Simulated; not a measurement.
# Photoemission of NH bridging a bond of graphene in every 18 sites, part 2 of 5

Aim: core-level components, unfolded bands and work function of NH bridging a bond of graphene in every 18 sites.

DFT, PBE, plane-wave PAW, default files, scalar-relativistic.

So far, work function, upper face (eV): step 2 (the plain sheet) 4.25.

## Step 3: Relaxation

System of this step: HC18N. The cell holds 20 atoms: 1 H, 1 N and 18 C. Cell: a = 7.401 Å, b = 7.401 Å, c = 16.369 Å, α = 90.0°, β = 90.0°, γ = 120.0°. It derives from C. How the cell was made: modified sheet; group set over a bond; group: NH. Vacuum lies along c.

Levels and vacuum steps follow bond lengths, so the atoms are relaxed first. A dipole correction cancels the field between unlike faces.

input.yaml

```yaml
crystal:
  lattice:
    - [7.401, 0.0, 0.0]
    - [-3.7005, 6.4094540134, 0.0]
    - [0.0, 0.0, 16.3694551925]
  atoms:
    - { symbol: H, position: [0.337330444, 0.8390243, 0.572374284], spin: 0.3 }
    - { symbol: "N", position: [0.331678412, 0.83136638, 0.510191532], spin: 0.3 }
    - { symbol: C, position: [0.888116487, 0.443845821, 0.430329316] }
    - { symbol: C, position: [0.109072723, 0.887052273, 0.430133902], spin: 0.3 }
    - { symbol: C, position: [0.554676595, 0.44718328, 0.430104434] }
    - { symbol: C, position: [0.551757909, 0.107939526, 0.429653776], spin: 0.3 }
    - { symbol: C, position: [0.444374534, 0.559300069, 0.429633705], spin: 0.3 }
    - { symbol: C, position: [0.113292591, 0.558214237, 0.429548324], spin: 0.3 }
    - { symbol: C, position: [0.219633099, 0.444492866, 0.429413079] }
    - { symbol: C, position: [0.220554276, 0.108815875, 0.429289126] }
    - { symbol: C, position: [0.1079361, 0.219122834, 0.429220212] }
    - { symbol: C, position: [0.220379177, 0.775325323, 0.42908475], spin: 0.3 }
    - { symbol: C, position: [0.77882552, 0.555407916, 0.428907676] }
    - { symbol: C, position: [0.775931328, 0.221080146, 0.428794157], spin: 0.3 }
    - { symbol: C, position: [0.887358005, 0.779505012, 0.428440762] }
    - { symbol: C, position: [0.551824905, 0.778414639, 0.428438248], spin: 0.3 }
    - { symbol: C, position: [0.440835898, 0.888693015, 0.428381884], spin: 0.3 }
    - { symbol: C, position: [0.448076925, 0.222860581, 0.428317646], spin: 0.3 }
    - { symbol: C, position: [0.779579065, 0.890830993, 0.427942226], spin: 0.3 }
    - { symbol: C, position: [0.889006944, 0.111213223, 0.427625716] }
magnetization:
  spin_polarized: true
kpoints:
  mp_grid: { grid: [6, 6, 1] }
scf:
  occupations: { method: fermi_dirac, width: 0.03 }
  n_extra_bands: 16
hamiltonian:
  xc: pbe
  pseudopotentials: { kind: paw }
output:
  forces: true
  write_potential: true
  volumetric_format: []
efield:
  axis: 3
  dipole_correction: true
relax:
  f_tol: 0.03
  max_steps: 45
```

Started as:

```
$ dft run input.yaml --threads 4 --pin off --max-ram 12288MiB --backend cpu --events-out ev --progress --plain --runs-dir out
```

Numbers of over 12 decimals in the logs are rounded to 6 here.

Log:

```text
Warning: the band count 55 (scf.n_extra_bands) hosts the net moment |M| = 3.6000 μB (N_el = 78) but caps the reachable moment at 2·n_bands − N_el = 32.0000 μB, below the 61 bands that the automatic rule leaves for it — a moment growing past the seed, or the majority channel's smearing tail, pins there with fewer empty majority states than that count leaves; raise or omit scf.n_extra_bands unless the cap is intended
[...]
Crystal: 20 atoms, lattice volume = 776.508 Å³
Basis set: ecut = 420 eV, 15175 PW (Γ), exchange–correlation on 100×100×240 points (8 copies of the dense FFT grid, shifted against one another)
Bands: 55, of which v1, the nominal top of the filled ones, is band 39 counted from 1 (38 counted from 0)
Symmetry: 1 space group operations
k-points: 20 of 36 (time reversal used)
[...]
Starting moments: Σ|m| = 3.6 μB on 12 of 20 sites
[...]
SCF iter   1: F=—  HF=-4921.917342 eV  |F-HF|=—  |Δ(HF+E_count)|=         —  Δρ=3.53e-2 (↑2.86e-2 ↓3.53e-2)  dr2=2.78e1  dr2_m=4.83e-1  M=0.002 μB ∫|m|=0.466 μB  β_m=0.30  ethr=3.10e-3  p=-0.000 e·Å  D=-4.32e-8 V/Å  ΔV_dip=0.00 eV  dr2_dipole=6.84e-4  V_vac-E_F(+/−)=8.18/8.18 eV  ⟨swp⟩=14.8  Hψ=14687  notcnv=0  defer=67
efield: sawtooth ramp at fractional position 0.9500 (placed from the atoms, in the widest stretch of the axis that holds none; the zero of the levels goes with the place), width 0.1000; the density the first Hamiltonian is built on has a dipole p = -0.000 e·Å; the dipole correction subtracts the counter field D = -4.32e-8 V/Å, which shifts the + side's vacuum level by +0.00 eV against the − side's; the planar-averaged density in the ramp window peaks in size at 4.8e-7 e/Å³
[...]
spin=Collinear: Resta preconditioning applied to the charge; magnetization (m = ρ↑ − ρ↓) channel mixes plain (no charge-response kernel on spin).
SCF iter   2: F=—  HF=-4915.083377 eV  |F-HF|=—  |Δ(HF+E_count)|=    6.83e0  Δρ=2.21e-2 (↑1.79e-2 ↓2.21e-2)  dr2=1.04e1  dr2_m=2.45e-1  M=0.000 μB ∫|m|=0.378 μB  β_m=0.30  ethr=3.10e-3  p=0.032 e·Å  D=7.44e-3 V/Å  ΔV_dip=-0.12 eV  dr2_dipole=1.50e-2  V_vac-E_F(+/−)=6.47/6.59 eV  ⟨swp⟩=3.3  Hψ=4602  notcnv=0  defer=402  κ⁻¹=1.0e0(r=1)
[...]
SCF iter   7: F=—  HF=-4911.403854 eV  |F-HF|=—  |Δ(HF+E_count)|=   7.68e-3  Δρ=1.14e-3 (↑1.13e-3 ↓1.14e-3)  dr2=2.85e-4  dr2_m=9.17e-3  M=0.000 μB ∫|m|=0.155 μB  β_m=0.30  ethr=2.77e-6  p=0.137 e·Å  D=3.19e-2 V/Å  ΔV_dip=-0.52 eV  dr2_dipole=2.91e-6  V_vac-E_F(+/−)=3.59/4.12 eV  ⟨swp⟩=2.9  Hψ=3716  notcnv=0  defer=344
[...]
spin-set hold released at iteration 7 (site moments contracting): the magnetisation degrees of freedom join the quasi-Newton model from the next iteration; the mixer history was flushed
SCF iter   8: F=—  HF=-4911.407646 eV  |F-HF|=—  |Δ(HF+E_count)|=   3.79e-3  Δρ=8.40e-4 (↑8.32e-4 ↓8.40e-4)  dr2=1.10e-4  dr2_m=4.94e-3  M=0.000 μB ∫|m|=0.137 μB  β_m=0.65  ethr=3.65e-7  p=0.138 e·Å  D=3.22e-2 V/Å  ΔV_dip=-0.53 eV  dr2_dipole=4.66e-7  V_vac-E_F(+/−)=3.58/4.11 eV  ⟨swp⟩=2.7  Hψ=3600  notcnv=0  defer=344
density mixer auto → msr1: gapped (density of states about μ 0.23 of a free-electron gas's, 80 screened modes)
SCF iter   9: F=—  HF=-4911.412373 eV  |F-HF|=—  |Δ(HF+E_count)|=   4.73e-3  Δρ=1.43e-4 (↑1.43e-4 ↓1.15e-4)  dr2=1.22e-4  dr2_m=1.04e-4  M=0.000 μB ∫|m|=0.069 μB  β_m=0.79  ethr=1.42e-7  p=0.138 e·Å  D=3.23e-2 V/Å  ΔV_dip=-0.53 eV  dr2_dipole=3.97e-6  V_vac-E_F(+/−)=3.57/4.10 eV  ⟨swp⟩=3.5  Hψ=5050  notcnv=0  defer=345
[...]
SCF iter  16: F=-4911.412589 eV  HF=-4911.412589 eV  |F-HF|=1.42e-8  |Δ(HF+E_count)|=   6.53e-8  Δρ=1.31e-6 (↑1.31e-6 ↓1.16e-6)  dr2=2.38e-8  dr2_m=7.62e-9  M=-0.000 μB ∫|m|=0.000 μB  ethr=1.93e-10  p=0.139 e·Å  D=3.25e-2 V/Å  ΔV_dip=-0.53 eV  dr2_dipole=4.54e-10  V_vac-E_F(+/−)=3.57/4.10 eV  ⟨swp⟩=7.0  Hψ=13965  notcnv=0
WARN: the starting moments were not kept: the SCF closed with an absolute magnetisation of 2.9e-4 μB, where they sum to 3.6 μB in size (12 sites). That is at most 0.1 of that sum. Measured as dr2_m measures the in/out step, that magnetisation stands 7.0e-9 eV from none, at or under the dr2_threshold of 2.3e-5 eV: it is no larger than a step whose dr2_m would equal this threshold. The system may hold no moment; this S [...]
SCF 1 converged in 16 iterations: F = -4911.412589 eV  dr2 = 2.38e-8
[...]
relax step   1: F+E_penalty+E_count = -4911.41258881 eV  Δ(F+E_penalty+E_count) = +0.000e0 eV  max|allowed force component| = 4.917e0 eV/Å  Δτ_max = 0.0000 Å  (16 SCF iters, dr2 threshold 2.25e-5 eV, accepted)
[...]
Starting moments: Σ|m| = 3.6 μB on 12 of 20 sites; this step starts from the density that it was given
[...]
iter 1 solved again at ethr=9.71e-4 eV; its pass at ethr=3.10e-3 eV (dr2=7.57e-1 eV) is discarded
SCF iter   1: F=—  HF=-4913.115850 eV  |F-HF|=—  |Δ(HF+E_count)|=         —  Δρ=7.28e-3 (↑6.80e-3 ↓7.28e-3)  dr2=7.68e-1  dr2_m=6.99e-3  M=0.000 μB ∫|m|=0.063 μB  β_m=0.30  ethr=9.71e-4  p=0.139 e·Å  D=3.25e-2 V/Å  ΔV_dip=-0.53 eV  dr2_dipole=5.25e-5  V_vac-E_F(+/−)=3.62/4.16 eV  ⟨swp⟩=1.2  Hψ=12723  notcnv=0  defer=325
efield: sawtooth ramp at fractional position 0.9500 (handed on by an earlier solve), width 0.1000; the density the first Hamiltonian is built on has a dipole p = 0.139 e·Å; the dipole correction subtracts the counter field D = 3.25e-2 V/Å, which shifts the + side's vacuum level by -0.53 eV against the − side's; the planar-averaged density in the ramp window peaks in size at 3.3e-7 e/Å³
[...]
SCF iter   2: F=—  HF=-4912.982932 eV  |F-HF|=—  |Δ(HF+E_count)|=   1.33e-1  Δρ=4.79e-3 (↑4.46e-3 ↓4.79e-3)  dr2=2.73e-1  dr2_m=3.89e-3  M=0.000 μB ∫|m|=0.049 μB  β_m=0.30  ethr=9.71e-4  p=0.139 e·Å  D=3.23e-2 V/Å  ΔV_dip=-0.53 eV  dr2_dipole=3.99e-6  V_vac-E_F(+/−)=3.66/4.18 eV  ⟨swp⟩=2.4  Hψ=2550  notcnv=0  defer=325  κ⁻¹=1.0e0(r=1)
density mixer auto → broyden: gapped, where msr1 would fit the directions that read negative (density of states about μ 0.17 of a free-electron gas's, 80 screened modes)
SCF iter   3: F=—  HF=-4912.945619 eV  |F-HF|=—  |Δ(HF+E_count)|=   3.73e-2  Δρ=1.30e-3 (↑1.27e-3 ↓1.30e-3)  dr2=1.75e-2  dr2_m=7.40e-4  M=0.000 μB ∫|m|=0.023 μB  β_m=0.30  ethr=3.50e-4  p=0.137 e·Å  D=3.20e-2 V/Å  ΔV_dip=-0.52 eV  dr2_dipole=7.73e-5  V_vac-E_F(+/−)=3.68/4.21 eV  ⟨swp⟩=2.9  Hψ=3502  notcnv=0  defer=357  κ⁻¹=1.9e-2(r=2)
[...]
SCF 3 converged in 9 iterations: F = -4913.393071 eV  dr2 = 3.44e-8
[...]
relax step   3: F+E_penalty+E_count = -4913.39307052 eV  Δ(F+E_penalty+E_count) = -4.431e-1 eV  max|allowed force component| = 9.820e-1 eV/Å  Δτ_max = 0.1910 Å  (9 SCF iters, dr2 threshold 1.00e-4 eV, accepted)
[... from here on, the SCF cycles and remarks between the steps are left out ...]
relax step   4: F+E_penalty+E_count = -4913.54659277 eV  Δ(F+E_penalty+E_count) = -1.535e-1 eV  max|allowed force component| = 9.589e-1 eV/Å  Δτ_max = 0.1486 Å  (8 SCF iters, dr2 threshold 1.00e-4 eV, accepted)
relax step   5: F+E_penalty+E_count = -4913.76986162 eV  Δ(F+E_penalty+E_count) = -2.233e-1 eV  max|allowed force component| = 2.311e0 eV/Å  Δτ_max = 0.1956 Å  (9 SCF iters, dr2 threshold 1.00e-4 eV, accepted)
relax step   6: F+E_penalty+E_count = -4913.96548755 eV  Δ(F+E_penalty+E_count) = -1.956e-1 eV  max|allowed force component| = 2.725e0 eV/Å  Δτ_max = 0.1950 Å  (9 SCF iters, dr2 threshold 1.00e-4 eV, accepted)
relax step   7: F+E_penalty+E_count = -4914.23314094 eV  Δ(F+E_penalty+E_count) = -2.677e-1 eV  max|allowed force component| = 1.087e0 eV/Å  Δτ_max = 0.2000 Å  (9 SCF iters, dr2 threshold 1.00e-4 eV, accepted)
relax step   8: F+E_penalty+E_count = -4914.31607249 eV  Δ(F+E_penalty+E_count) = -8.293e-2 eV  max|allowed force component| = 5.209e-1 eV/Å  Δτ_max = 0.1904 Å  (9 SCF iters, dr2 threshold 1.00e-4 eV, accepted)
relax step   9: F+E_penalty+E_count = -4914.30759784 eV  Δ(F+E_penalty+E_count) = +8.475e-3 eV  max|allowed force component| = 6.854e-1 eV/Å  Δτ_max = 0.1121 Å  (9 SCF iters, dr2 threshold 4.31e-5 eV, rejected (line search))
relax step  10: F+E_penalty+E_count = -4914.32593458 eV  Δ(F+E_penalty+E_count) = -9.862e-3 eV  max|allowed force component| = 4.884e-2 eV/Å  Δτ_max = 0.0527 Å  (11 SCF iters, accepted)
SCF iter   1: F=—  HF=-4914.326191 eV  |F-HF|=—  |Δ(HF+E_count)|=         —  Δρ=9.14e-5 (↑8.24e-5 ↓9.14e-5)  dr2=1.38e-4  dr2_m=1.20e-6  M=0.000 μB ∫|m|=0.001 μB  β_m=0.30  ethr=1.06e-6  p=-0.017 e·Å  D=-4.03e-3 V/Å  ΔV_dip=0.07 eV  dr2_dipole=7.40e-7  V_vac-E_F(+/−)=4.32/4.26 eV  ⟨swp⟩=2.0  Hψ=4582  notcnv=0  defer=422
[...]
SCF iter   9: F=-4914.326051 eV  HF=-4914.326051 eV  |F-HF|=3.64e-12  |Δ(HF+E_count)|=  1.57e-10  Δρ=5.69e-8 (↑5.50e-8 ↓5.69e-8)  dr2=8.48e-12  dr2_m=1.78e-11  M=-0.000 μB ∫|m|=0.000 μB  ethr=1.00e-12  p=-0.017 e·Å  D=-4.02e-3 V/Å  ΔV_dip=0.07 eV  dr2_dipole=1.15e-15  V_vac-E_F(+/−)=4.32/4.25 eV  ⟨swp⟩=4.9  Hψ=10643  notcnv=0
[...]
SCF 11 converged in 9 iterations: F = -4914.326051 eV  dr2 = 8.48e-12
relax step  11: F+E_penalty+E_count = -4914.32605112 eV  Δ(F+E_penalty+E_count) = -1.165e-4 eV  max|allowed force component| = 1.066e-2 eV/Å  Δτ_max = 0.0019 Å  (9 SCF iters, accepted)
NSCF: frozen V_eff on 20 k-points
the band table was solved once a step of the walk had ended and its energy, with any forces and stress, was formed, with the checks that follow a solve (16630 applications of the Hamiltonian). They found nothing against the state; the energy, forces and stress were not computed again (output.eigenvalues in the input reference)
[...]
SCF converged after 9 iterations
Stability not checked: this state was not tested for a lower state beside it, because the mixer in use, unlike msr1, does not test its closes by its own steps (another_mixer; see scf.mixing.algorithm and scf.lower_state_search)
Magnetization: -0.0000 μB (39.0000 up, 39.0000 down)
Absolute magnetization: 0.0000 μB (∫|ρ↑−ρ↓|, with the PAW one-centre terms)
[...]
Per-site moments (μB) at R_I (Å): [(-2.470747259091005e-7, 0.423943), (4.823649273729415e-7, 0.423943), (4.41110552257121e-8, 0.580972), (7.924678952559047e-8, 0.577905), (1.7093244283944057e-8, 0.582657), (8.721968773842899e-8, 0.577914), (2.603472771015428e-8, 0.576668), (-5.993194453729767e-8, 0.576665), (1.9898274619749022e-8, 0.576665), (-5.7180119957670275e-8, 0.577905), (6.4906425354298804e-9, 0.582649), (-1.1 [...]
Free energy (F): -4914.326051 eV
[...]
Internal energy: -4914.324761 eV  (E = F + TS)
E sigma→0 (E₀):  -4914.325406 eV
Entropy (-TS):   -0.001290 eV (-0.065 meV/atom)
Fermi energy:    -1.822014 eV
Dipole field:    D = -0.004017 V/Å  (p = -0.017238 e·Å, saw-weighted, corrected)
Work function:   Φ+ = 4.3207 eV   Φ− = 4.2550 eV
Levels:          The Fermi level and band energies are counted from a zero that moves with the ramp; work functions are not
[...]
--- Forces (eV/Å), atoms counted from 1 ---
  atom   1  H     -0.00264466     0.00504500     0.00132951
  atom   2  N      0.00921372    -0.01065951     0.00118121
  atom   3  C      0.00212270     0.00545012     0.00469737
  atom   4  C     -0.00388018    -0.00468568    -0.00068911
  atom   5  C      0.00403035     0.00248050     0.00678073
  atom   6  C      0.00612926     0.00215350     0.00056168
  atom   7  C     -0.00126638     0.00963281    -0.00160723
  atom   8  C      0.00494656    -0.00471138    -0.00546695
  atom   9  C     -0.00710731     0.00578983     0.00089708
  atom  10  C     -0.00380675    -0.00076265    -0.00232901
  atom  11  C     -0.00318962    -0.00249275     0.00535917
  atom  12  C     -0.00105430     0.00120509     0.00012022
  atom  13  C     -0.00061898     0.00556664    -0.00517331
  atom  14  C      0.00027162    -0.00711171    -0.00112604
  atom  15  C      0.00331221    -0.00520493    -0.00135379
  atom  16  C      0.00240093    -0.00667401    -0.00236895
  atom  17  C     -0.00348301     0.00114303     0.00369313
  atom  18  C      0.00384641     0.00256999    -0.00425125
  atom  19  C     -0.00553002    -0.00090677     0.00480769
  atom  20  C     -0.00369264     0.00217436    -0.00506137
  max |Σ_I F_I| component: 1.49e-6 eV/Å
--- Band table (eV; the first three rows and the last of 40) ---
  k-point 0 ↑: bands = [... 35 lower, -4.9234, -4.6358, -2.7440, -1.8790, -1.7651, -0.6380, 1.3601, 1.5426, ... 12 higher]
  k-point 1 ↑: bands = [... 35 lower, -4.9211, -4.5084, -3.0829, -2.3601, -1.3107, -0.3682, 1.3228, 1.5666, ... 12 higher]
  k-point 2 ↑: bands = [... 35 lower, -4.7600, -4.3712, -3.6822, -2.9666, -0.7927, 0.1190, 0.8034, 1.0581, ... 12 higher]
  k-point 19 ↓: bands = [... 35 lower, -4.4476, -4.2725, -4.0764, -3.3505, -0.4338, 0.1767, 0.6574, 0.6837, ... 12 higher]
--- Relaxed structure (11 steps of the walk, 10 accepted, 0 SCFs on fresh bases) ---
  F+E_penalty+E_count = -4914.32605112 eV   max|allowed force component| = 1.066e-2 eV/Å
  atoms:
    - { symbol: H, position: [0.332539, 0.949024, 0.551531] }
    - { symbol: N, position: [0.332519, 0.821074, 0.527121] }
    - { symbol: C, position: [0.887976, 0.438120, 0.423716] }
    - { symbol: C, position: [0.107669, 0.885631, 0.430232] }
    - { symbol: C, position: [0.556171, 0.439772, 0.425192] }
    - { symbol: C, position: [0.557348, 0.110467, 0.430216] }
    - { symbol: C, position: [0.445406, 0.551804, 0.428592] }
    - { symbol: C, position: [0.107034, 0.544361, 0.430326] }
    - { symbol: C, position: [0.219612, 0.438911, 0.428594] }
    - { symbol: C, position: [0.219741, 0.104129, 0.428267] }
    - { symbol: C, position: [0.108846, 0.216114, 0.425195] }
    - { symbol: C, position: [0.213204, 0.767995, 0.449130] }
    - { symbol: C, position: [0.776540, 0.549852, 0.424397] }
    - { symbol: C, position: [0.776970, 0.217188, 0.423772] }
    - { symbol: C, position: [0.888057, 0.772730, 0.423778] }
    - { symbol: C, position: [0.557984, 0.769835, 0.430299] }
    - { symbol: C, position: [0.451823, 0.887298, 0.449108] }
    - { symbol: C, position: [0.445273, 0.216894, 0.428268] }
    - { symbol: C, position: [0.777049, 0.882660, 0.423701] }
    - { symbol: C, position: [0.888480, 0.105828, 0.424389] }
```

Elapsed: 13 min, on 4 threads of Arm Neoverse V2, shared host; peak memory 2.1 GiB; 49 min of CPU time.

The steps of the relaxation:

| step | energy less that of the first step (eV) | largest force component (eV/Å) |
| --- | --- | --- |
| 1 | 0.0000 | 4.9169 |
| 2 | -1.5374 | 2.5435 |
| 3 | -1.9805 | 0.9820 |
| 4 | -2.1340 | 0.9589 |
| 5 | -2.3573 | 2.3106 |
| 6 | -2.5529 | 2.7253 |
| 7 | -2.8206 | 1.0867 |
| 8 | -2.9035 | 0.5209 |
| 9 | -2.8950 | 0.6854 |
| 10 | -2.9133 | 0.0488 |
| 11 | -2.9135 | 0.0107 |

Relaxation step 9 was tried and not accepted.

The atoms that moved most (Å):

| atom | dx | dy | dz | length |
| --- | --- | --- | --- | --- |
| H1 | -0.443 | 0.705 | -0.341 | 0.900 |
| C17 | 0.086 | -0.009 | 0.339 | 0.350 |
| C12 | -0.026 | -0.047 | 0.328 | 0.332 |
| N2 | 0.044 | -0.066 | 0.277 | 0.288 |
| C3 | 0.020 | -0.037 | -0.108 | 0.116 |
| C5 | 0.038 | -0.048 | -0.080 | 0.101 |
| C16 | 0.077 | -0.055 | 0.030 | 0.100 |
| C15 | 0.030 | -0.043 | -0.076 | 0.093 |

This step gave:

```
free energy               : -4914.3261 eV
energy at zero smearing   : -4914.3254 eV
smearing term TS          : 0.001290 eV
Fermi energy              : -1.822 eV
symmetry operations       : 1
work function, upper face : 4.321 eV
work function, lower face : 4.255 eV
```

The relaxation ends 146 meV an atom lower, with a largest force component of 0.011 eV/Å. No moment survives the cycle: this start ends non-magnetic.

(Part 2 of 5 ends here.)

[Logs are printed without paths, hosts, clocks, repeated set-up lines and the standing remarks that a program may print on its own settings, such as how far it seeks lower states.]

[Hosts, paths, dates, database ids (printed as entryN), source tags and the programs' standing remarks are cut or masked in the printed files.]

[Maps of the electrostatic potential energy from the program leave out the sawtooth potential of an applied field or a dipole correction, so their vacuum need not be flat; work functions include it.]
